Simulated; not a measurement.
# MoSe2/WSe2: short-period superlattices, part 2 of 5

How do the layer thicknesses change the gap of MoSe2/WSe2? The crystals are MoSe2 2H layers and WSe2 2H layers, on a common net of side 3.3 Å (+0.0 % and +0.0 % against typed lattice constants near PBE's). Layer spacings come from each crystal relaxed along the normal on that net, and the joins take the mean spacing. The stacks are then relaxed. The first steps treat the bulk crystals alone.

PBE+D3(BJ) DFT, plane waves, PAW files (the session's first sound run).

So far, gap on path (eV): step 3 (band edges, crystal MoSe2 2H layers) 0.722.

## Step 4: Relaxing along the normal, crystal WSe2 2H layers

This step: PBE+D3(BJ) DFT, plane waves, PAW files.

System of this step: WSe2. It takes space group P6_3/mmc (No. 194, hexagonal). Conventional cell: a = 3.300 Å, b = 3.300 Å, c = 13.050 Å, α = 90.00°, β = 90.00°, γ = 120.00°. Se has 3 W at 2.54 Å nearest. W has 6 Se at 2.54 Å nearest. Farther neighbours and most contacts between anions are not listed.

The crystal is held to the common net and relaxed along the normal.

Contents of input.yaml:

```yaml
crystal:
  lattice:
    - [3.3, 0.0, 0.0]
    - [-1.65, 2.8578838325, 0.0]
    - [0.0, 0.0, 13.05]
  atoms:
    - { symbol: Se, position: [0.3333333333, 0.6666666667, 0.0] }
    - { symbol: W, position: [0.0, 0.0, 0.1287356322] }
    - { symbol: Se, position: [0.3333333333, 0.6666666667, 0.2574712644] }
    - { symbol: Se, position: [0.0, 0.0, 0.5] }
    - { symbol: W, position: [0.3333333333, 0.6666666667, 0.6287356322] }
    - { symbol: Se, position: [0.0, 0.0, 0.7574712644] }
kpoints:
  mp_grid: { grid: [8, 8, 2] }
scf:
  occupations: { method: fixed }
  max_iter: 120
hamiltonian:
  xc: pbe
  dispersion: d3bj
output: {}
relax:
  f_tol: 0.01
  max_steps: 40
  cell: { fix: [a, b, angles] }
```

The run is started by

```sh
$ dft run input.yaml --threads 8 --pin off --max-ram 20480MiB --backend cpu --events-out ev --progress --plain --runs-dir out
```

Numbers of over 12 decimals in the logs are rounded to 6 here.

Output:

```text
[...]
Crystal: 6 atoms, lattice volume = 123.075 Å³
Basis set: ecut = 420 eV, 2455 PW (Γ), exchange–correlation on 48×48×180 points (8 copies of the dense FFT grid, shifted against one another)
Bands: 56, of which v1, the nominal top of the filled ones, is band 46 counted from 1 (45 counted from 0)
Symmetry: 24 space group operations
[...]
k-points: 20 of 128
[...]
SCF iter   1: F=—  HF=-42651.979678 eV  |F-HF|=—  |Δ(HF+E_count)|=         —  Δρ=4.29e-3  dr2=5.32e-3  ethr=1.77e-3  ⟨swp⟩=4.9  Hψ=3485  notcnv=0  defer=136
[...]
SCF iter   7: F=-42651.992710 eV  HF=-42651.992710 eV  |F-HF|=4.43e-9  |Δ(HF+E_count)|=   9.02e-8  Δρ=3.18e-6  dr2=1.92e-8  ethr=1.09e-10  ⟨swp⟩=4.0  Hψ=3882  notcnv=0
SCF 1 converged in 7 iterations: F = -42651.992710 eV  dr2 = 1.92e-8
[...]
relax step   1: F+E_penalty+E_count = -42651.99271009 eV  Δ(F+E_penalty+E_count) = +0.000e0 eV  max|allowed force component| = 2.625e-4 eV/Å  Δτ_max = 0.0000 Å  P = -1.503 GPa  Ω = 123.075 Å³  fix = [a, b, alpha, beta, gamma]  reactions: a -1.644, b -1.644 GPa  (7 SCF iters, dr2 threshold 1.00e-7 eV, accepted)
Crystal: 6 atoms, lattice volume = 118.598 Å³
Basis set: ecut = 420 eV, 2347 PW (Γ), exchange–correlation on 48×48×180 points (8 copies of the dense FFT grid, shifted against one another)
[...]
SCF iter   7: F=-42651.998865 eV  HF=-42651.998865 eV  |F-HF|=2.41e-8  |Δ(HF+E_count)|=   1.23e-6  Δρ=7.31e-6  dr2=8.93e-8  ethr=6.52e-10  ⟨swp⟩=5.0  Hψ=3963  notcnv=0
SCF 2 converged in 7 iterations: F = -42651.998865 eV  dr2 = 8.93e-8
[...]
relax step   2: F+E_penalty+E_count = -42651.99886489 eV  Δ(F+E_penalty+E_count) = -6.155e-3 eV  max|allowed force component| = 6.717e-2 eV/Å  Δτ_max = 0.0603 Å  P = -0.793 GPa  Ω = 118.598 Å³  energy of the carried Pulay correction = +8.380e-4 eV  fix = [a, b, alpha, beta, gamma]  reactions: a -1.471, b -1.471 GPa  (7 SCF iters, dr2 threshold 6.00e-7 eV, accepted)
Crystal: 6 atoms, lattice volume = 120.506 Å³
Basis set: ecut = 420 eV, 2395 PW (Γ), exchange–correlation on 48×48×180 points (8 copies of the dense FFT grid, shifted against one another)
[...]
SCF iter   7: F=-42652.000244 eV  HF=-42652.000244 eV  |F-HF|=4.99e-8  |Δ(HF+E_count)|=   1.90e-7  Δρ=7.69e-6  dr2=7.42e-8  ethr=6.52e-10  ⟨swp⟩=5.0  Hψ=3916  notcnv=0
SCF 3 converged in 7 iterations: F = -42652.000244 eV  dr2 = 7.42e-8
relax step   3: F+E_penalty+E_count = -42652.00024400 eV  Δ(F+E_penalty+E_count) = -1.379e-3 eV  max|allowed force component| = 1.978e-1 eV/Å  Δτ_max = 0.0388 Å  P = -0.088 GPa  Ω = 120.506 Å³  energy of the carried Pulay correction = +4.773e-4 eV  fix = [a, b, alpha, beta, gamma]  reactions: a -0.862, b -0.862 GPa  (7 SCF iters, dr2 threshold 6.00e-7 eV, accepted)
[...]
relax step   4: F+E_penalty+E_count = -42652.00457407 eV  Δ(F+E_penalty+E_count) = -4.330e-3 eV  max|allowed force component| = 2.805e-3 eV/Å  Δτ_max = 0.0131 Å  P = -0.991 GPa  Ω = 120.349 Å³  energy of the carried Pulay correction = +5.068e-4 eV  fix = [a, b, alpha, beta, gamma]  reactions: a -1.467, b -1.467 GPa  (5 SCF iters, dr2 threshold 6.00e-7 eV, accepted)
[...]
SCF iter   7: F=-42652.004086 eV  HF=-42652.004086 eV  |F-HF|=2.91e-11  |Δ(HF+E_count)|=  1.02e-10  Δρ=5.34e-8  dr2=5.66e-12  ethr=1.00e-12  ⟨swp⟩=4.2  Hψ=3613  notcnv=0
SCF 5 converged in 7 iterations: F = -42652.004086 eV  dr2 = 5.66e-12
relax step   5: F+E_penalty+E_count = -42652.00408624 eV  Δ(F+E_penalty+E_count) = +4.878e-4 eV  max|allowed force component| = 2.712e-3 eV/Å  Δτ_max = 0.0000 Å  P = -0.991 GPa  Ω = 120.349 Å³  fix = [a, b, alpha, beta, gamma]  reactions: a -1.466, b -1.466 GPa  stress off target by 4.22e-2 GPa on what of the cell is left free  SCF on the basis re-selected at this cell (its energy is not comparable with the rows above)  (7 SCF iters)
[...]
SCF converged after 7 iterations
Free energy (F): -42652.004086 eV
[...]
Internal energy: -42652.004086 eV  (E = F + TS)
E sigma→0 (E₀):  -42652.004086 eV
Fermi energy:    13.204072 eV
[...]
--- Forces (eV/Å), atoms counted from 1 ---
  atom   1  Se     0.00000000    -0.00000000     0.00271201
  atom   2  W      0.00000000     0.00000000     0.00000000
  atom   3  Se    -0.00000000    -0.00000000    -0.00271201
  atom   4  Se     0.00000000     0.00000000     0.00271201
  atom   5  W      0.00000000    -0.00000000     0.00000000
  atom   6  Se    -0.00000000     0.00000000    -0.00271201
  max |Σ_I F_I| component: 1.39e-17 eV/Å
--- Stress (GPa, compression-positive) ---
       -1.465991       0.000000       0.000000
        0.000000      -1.465991       0.000000
        0.000000       0.000000      -0.042209
  P = ⅓ Tr σ = -0.9914 GPa (-9.914 kbar)
--- Relaxed structure (4 steps of the walk, 4 accepted, 1 SCFs on fresh bases) ---
[...]
cell:  # Å, volume = 120.3487 Å³
    - [3.300000, 0, 0.0]
    - [-1.650000, 2.857884, 0.0]
    - [0.0, 0.0, 12.760943]
  atoms:
    - { symbol: Se, position: [0.333333, 0.666667, -0.00265329] }
    - { symbol: W, position: [9.251858539620026e-18, -5.0885221963063406e-17, 0.1287356322] }
    - { symbol: Se, position: [0.333333, 0.666667, 0.260125] }
    - { symbol: Se, position: [9.251858539620026e-18, -5.0885221963063406e-17, 0.497347] }
    - { symbol: W, position: [0.333333, 0.666667, 0.628736] }
    - { symbol: Se, position: [9.251858539620026e-18, -5.0885221963063406e-17, 0.760125] }
```

Run time: 8.6 s. Hardware: 8 threads of Arm Neoverse N1, shared host; peak memory 0.68 GiB.

The steps of the relaxation:

```csv
step,energy less that of the first step (eV),largest force component (eV/Å),pressure (GPa),volume (Å³)
1,0.0000,0.0003,-1.50,123.07
2,-0.0062,0.0672,-0.79,118.60
3,-0.0075,0.1978,-0.09,120.51
4,-0.0119,0.0028,-0.99,120.35
5*,-0.0114,0.0027,-0.99,120.35
```

Relaxation steps marked * repeat the geometry before them on a plane-wave basis chosen anew for their cell, so energy and pressure can jump there.

Forces are held to the 24 operations that the run works with; a distortion that breaks them can't arise in this run.

```csv
"conventional cell, symmetrised",before,after,change
a (Å),3.300,3.300,+0.0 %
b (Å),3.300,3.300,+0.0 %
c (Å),13.050,12.761,-2.2 %
volume (Å³/atom),20.51,20.06,-2.2 %
```

The atoms that moved most (Å, as changes of fractional coordinates times the final cell):

```csv
atom,dx,dy,dz,length
Se3,0.000,0.000,0.034,0.034
Se6,0.000,0.000,0.034,0.034
Se4,0.000,0.000,-0.034,0.034
Se1,0.000,0.000,-0.034,0.034
```

Final coordinates:

```cif
data_structure
_symmetry_space_group_name_H-M 'P 1'
_symmetry_Int_Tables_number 1
_cell_length_a 3.3000
_cell_length_b 3.3000
_cell_length_c 12.7609
_cell_angle_alpha 90.000
_cell_angle_beta 90.000
_cell_angle_gamma 120.000
_cell_volume 120.35
loop_
_atom_site_label
_atom_site_type_symbol
_atom_site_fract_x
_atom_site_fract_y
_atom_site_fract_z
_atom_site_occupancy
Se1 Se 0.33333 0.66667 0.99735 1
W2 W 0.00000 0.00000 0.12874 1
Se3 Se 0.33333 0.66667 0.26012 1
Se4 Se 0.00000 0.00000 0.49735 1
W5 W 0.33333 0.66667 0.62874 1
Se6 Se 0.00000 0.00000 0.76012 1
```

Numbers from this step:

| Property | Result |
| --- | --- |
| free energy | -42652.0041 eV |
| Fermi energy | 13.20 eV |
| pressure | -0.9914 GPa |

The relaxation ends with a largest force component of 0.0027 eV/Å.

## Step 5: Band edges, crystal WSe2 2H layers

This step: PBE DFT, plane waves, PAW files.

The band edges of the next crystal.

Contents of input.yaml:

```yaml
crystal:
  lattice:
    - [3.3, 0.0, 0.0]
    - [-1.65, 2.8578838325, 0.0]
    - [0.0, 0.0, 12.7609431423]
  atoms:
    - { symbol: Se, position: [0.3333333333, 0.6666666667, -0.002653287] }
    - { symbol: W, position: [0.0, 0.0, 0.1287356322] }
    - { symbol: Se, position: [0.3333333333, 0.6666666667, 0.2601245514] }
    - { symbol: Se, position: [0.0, 0.0, 0.497346713] }
    - { symbol: W, position: [0.3333333333, 0.6666666667, 0.6287356322] }
    - { symbol: Se, position: [0.0, 0.0, 0.7601245514] }
kpoints:
  mp_grid: { grid: [8, 8, 2] }
  band_path: { path: [VBM, CBM], npoints: 24 }
scf:
  occupations: { method: fixed }
  max_iter: 120
hamiltonian:
  xc: pbe
output:
  eigenvalues: true
checkpoint:
  write: WSe2.run
  compress: false
  write_wavefunctions: false
```

Output:

```text
[...]
Crystal: 6 atoms, lattice volume = 120.349 Å³
Basis set: ecut = 420 eV, 2371 PW (Γ)
Bands: 56, of which v1, the nominal top of the filled ones, is band 46 counted from 1 (45 counted from 0)
Symmetry: 24 space group operations
[...]
k-points: 20 of 128
[...]
SCF iter   1: F=—  HF=-42649.168455 eV  |F-HF|=—  |Δ(HF+E_count)|=         —  Δρ=4.35e-3  dr2=7.66e-3  ethr=1.77e-3  ⟨swp⟩=4.9  Hψ=3557  notcnv=0  defer=131
[...]
SCF iter   6: F=-42649.181114 eV  HF=-42649.181114 eV  |F-HF|=6.39e-9  |Δ(HF+E_count)|=   1.64e-6  Δρ=6.08e-6  dr2=6.15e-8  ethr=1.09e-10  ⟨swp⟩=7.8  Hψ=4467  notcnv=0
SCF 1 converged in 6 iterations: F = -42649.181114 eV  dr2 = 6.15e-8
[...]
SCF converged after 6 iterations
Free energy (F): -42649.181114 eV
[...]
Internal energy: -42649.181114 eV  (E = F + TS)
E sigma→0 (E₀):  -42649.181114 eV
Fermi energy:    13.204156 eV
[...]
--- Band table (eV; the first three rows and the last of 20) ---
  k-point 0: bands = [... 42 lower, 11.6500, 12.0552, 12.2705, 13.2042, 15.7377, 15.7377, 15.7988, 15.7988, ... 6 higher]
  k-point 1: bands = [... 42 lower, 11.6139, 11.6139, 13.0120, 13.0120, 15.7383, 15.7383, 15.7383, 15.7383, ... 6 higher]
  k-point 2: bands = [... 42 lower, 11.4811, 12.0934, 12.3328, 12.7762, 15.1461, 15.3949, 15.4963, 15.5683, ... 6 higher]
  k-point 19: bands = [... 42 lower, 10.4937, 10.4937, 12.6519, 12.6519, 14.6678, 14.6678, 15.6403, 15.6403, ... 6 higher]
```

It took 8.9 s on 8 threads; peak memory 0.63 GiB; 62 s of CPU time.

This step gave:

- free energy: -42649.1811 eV
- gap on the k-mesh: 0.9994 eV
- gap on path: 0.8642 eV, by band count; negative where bands overlap
- edge places on path: 0, 0.6892 1/A along the path

Electronic bands along the path, in eV, zero at the Fermi level (highest filled level under fixed occupations); v1 is the highest filled band, c1 the lowest empty one:

```csv
point,v4,v3,v2,v1,c1,c2,c3,c4
VBM,-1.55,-1.15,-0.93,0.00,2.53,2.53,2.59,2.59
halfway,-1.65,-1.11,-0.91,-0.64,1.63,2.03,2.16,2.33
CBM,-1.77,-1.71,-1.17,-1.13,0.86,1.84,1.99,2.00
```

The searched edges give 0.864 eV, under the 0.999 eV of the mesh, which misses an edge.

## Step 6: Relaxation, stack MoSe2 6 / WSe2 6, atomic layers of each crystal 6×6

This step: PBE+D3(BJ) DFT, plane waves, PAW files.

System of this step: MoSe2 (6) / WSe2 (6). The cell holds 12 atoms: 8 Se, 2 Mo and 2 W. Cell: a = 3.300 Å, b = 3.300 Å, c = 25.460 Å, α = 90.0°, β = 90.0°, γ = 120.0°. Regions: 0: MoSe2, 6 atoms (4 Se and 2 Mo); 1: WSe2, 6 atoms (4 Se and 2 W). The structure's axis is c.

The stack is relaxed at a fixed cell, since the spacings at the joins were only estimated. The total length stays as laid.

Contents of input.yaml:

```yaml
crystal:
  lattice:
    - [3.3, 0.0, 0.0]
    - [-1.65, 2.8578838325, 0.0]
    - [0.0, 0.0, 25.4604074296]
  atoms:
    - { symbol: Se, position: [0.3333333333, 0.6666666667, 0.0] }
    - { symbol: Mo, position: [0.0, 0.0, 0.0654394313] }
    - { symbol: Se, position: [0.3333333333, 0.6666666667, 0.1308788626] }
    - { symbol: Se, position: [0.0, 0.0, 0.2493963288] }
    - { symbol: Mo, position: [0.3333333333, 0.6666666667, 0.3148357601] }
    - { symbol: Se, position: [0.0, 0.0, 0.3802751914] }
    - { symbol: Se, position: [0.3333333333, 0.6666666667, 0.4989826691] }
    - { symbol: W, position: [0.0, 0.0, 0.5648357601] }
    - { symbol: Se, position: [0.3333333333, 0.6666666667, 0.6306888511] }
    - { symbol: Se, position: [0.0, 0.0, 0.7495863403] }
    - { symbol: W, position: [0.3333333333, 0.6666666667, 0.8154394313] }
    - { symbol: Se, position: [0.0, 0.0, 0.8812925223] }
kpoints:
  mp_grid: { grid: [8, 8, 2] }
scf:
  occupations: { method: fixed }
  max_iter: 120
hamiltonian:
  xc: pbe
  dispersion: d3bj
output:
  eigenvalues: false
  forces: true
relax:
  f_tol: 0.02
  max_steps: 40
```

Output:

```text
settings of this run that can trade accuracy for cost: output.eigenvalues: false. Do not mix this run's numbers with those of runs without the same settings; the input reference describes each key
[...]
Crystal: 12 atoms, lattice volume = 240.118 Å³
Basis set: ecut = 420 eV, 4765 PW (Γ), exchange–correlation on 48×48×360 points (8 copies of the dense FFT grid, shifted against one another)
Bands: 111, of which v1, the nominal top of the filled ones, is band 92 counted from 1 (91 counted from 0)
Symmetry: 12 space group operations
[...]
k-points: 20 of 128
[...]
SCF iter   1: F=—  HF=-74447.149784 eV  |F-HF|=—  |Δ(HF+E_count)|=         —  Δρ=4.74e-3  dr2=5.37e-2  ethr=1.77e-3  ⟨swp⟩=4.8  Hψ=6588  notcnv=0  defer=289
[...]
SCF iter   7: F=-74447.169760 eV  HF=-74447.169760 eV  |F-HF|=3.05e-7  |Δ(HF+E_count)|=   2.63e-6  Δρ=1.63e-5  dr2=7.49e-7  ethr=5.43e-9  ⟨swp⟩=4.0  Hψ=7379  notcnv=0
SCF 1 converged in 7 iterations: F = -74447.169760 eV  dr2 = 7.49e-7
[...]
relax step   1: F+E_penalty+E_count = -74447.16976045 eV  Δ(F+E_penalty+E_count) = +0.000e0 eV  max|allowed force component| = 7.735e-3 eV/Å  Δτ_max = 0.0000 Å  (7 SCF iters, dr2 threshold 1.00e-5 eV, accepted)
[...]
SCF iter   4: F=-74447.169761 eV  HF=-74447.169761 eV  |F-HF|=3.83e-9  |Δ(HF+E_count)|=   8.05e-8  Δρ=1.00e-6  dr2=6.43e-9  ethr=5.43e-11  ⟨swp⟩=4.0  Hψ=7309  notcnv=0
SCF 2 converged in 4 iterations: F = -74447.169761 eV  dr2 = 6.43e-9
relax step   2: F+E_penalty+E_count = -74447.16976078 eV  Δ(F+E_penalty+E_count) = -3.278e-7 eV  max|allowed force component| = 7.732e-3 eV/Å  Δτ_max = 0.0000 Å  (4 SCF iters, accepted)
SCF converged after 4 iterations
Free energy (F): -74447.169761 eV
[...]
Internal energy: -74447.169761 eV  (E = F + TS)
E sigma→0 (E₀):  -74447.169761 eV
Fermi energy:    12.961983 eV
[...]
--- Forces (eV/Å), atoms counted from 1 ---
  atom   1  Se     0.00000000    -0.00000000     0.00773217
  atom   2  Mo     0.00000000    -0.00000000    -0.00482061
  atom   3  Se     0.00000000    -0.00000000    -0.00233307
  atom   4  Se     0.00000000     0.00000000     0.00233307
  atom   5  Mo     0.00000000     0.00000000     0.00482061
  atom   6  Se     0.00000000     0.00000000    -0.00773217
  atom   7  Se    -0.00000000    -0.00000000    -0.00302946
  atom   8  W      0.00000000     0.00000000     0.00457945
  atom   9  Se     0.00000000    -0.00000000    -0.00168798
  atom  10  Se     0.00000000     0.00000000     0.00168798
  atom  11  W      0.00000000    -0.00000000    -0.00457945
  atom  12  Se     0.00000000     0.00000000     0.00302946
  max |Σ_I F_I| component: 1.73e-18 eV/Å
--- Relaxed structure (2 steps of the walk, 2 accepted, 0 SCFs on fresh bases) ---
  F+E_penalty+E_count = -74447.16976078 eV   max|allowed force component| = 7.732e-3 eV/Å
  atoms:
    - { symbol: Se, position: [0.333333, 0.666667, 0.0] }
    - { symbol: Mo, position: [9.251858539620026e-18, -5.0885221963063406e-17, 0.0654394313] }
    - { symbol: Se, position: [0.333333, 0.666667, 0.1308788626] }
    - { symbol: Se, position: [9.251858539620026e-18, -5.0885221963063406e-17, 0.2493963288] }
    - { symbol: Mo, position: [0.333333, 0.666667, 0.314836] }
[...]
- { symbol: Se, position: [0.333333, 0.666667, 0.4989826691] }
[...]
- { symbol: Se, position: [0.333333, 0.666667, 0.6306888511] }
[...]
- { symbol: W, position: [0.333333, 0.666667, 0.8154394313] }
[...]
```

Wall time 9.3 s (8 threads); peak memory 1.5 GiB; 70 s of CPU time.

No atom moved by 0.005 Å in the relaxation.

This step gave:

```yaml
free_energy: -74447.1698 eV
fermi_energy: 12.96 eV
```

The largest force component on a free atom ends at 0.0077 eV/Å.

(Part 2 of 5 ends here.)

[Logs are printed without paths, hosts, clocks, repeated set-up lines and the standing remarks that a program may print on its own settings, such as how far it seeks lower states.]

[Hosts, paths, dates, database ids (printed as entryN), source tags and the programs' standing remarks are cut or masked in the printed files.]
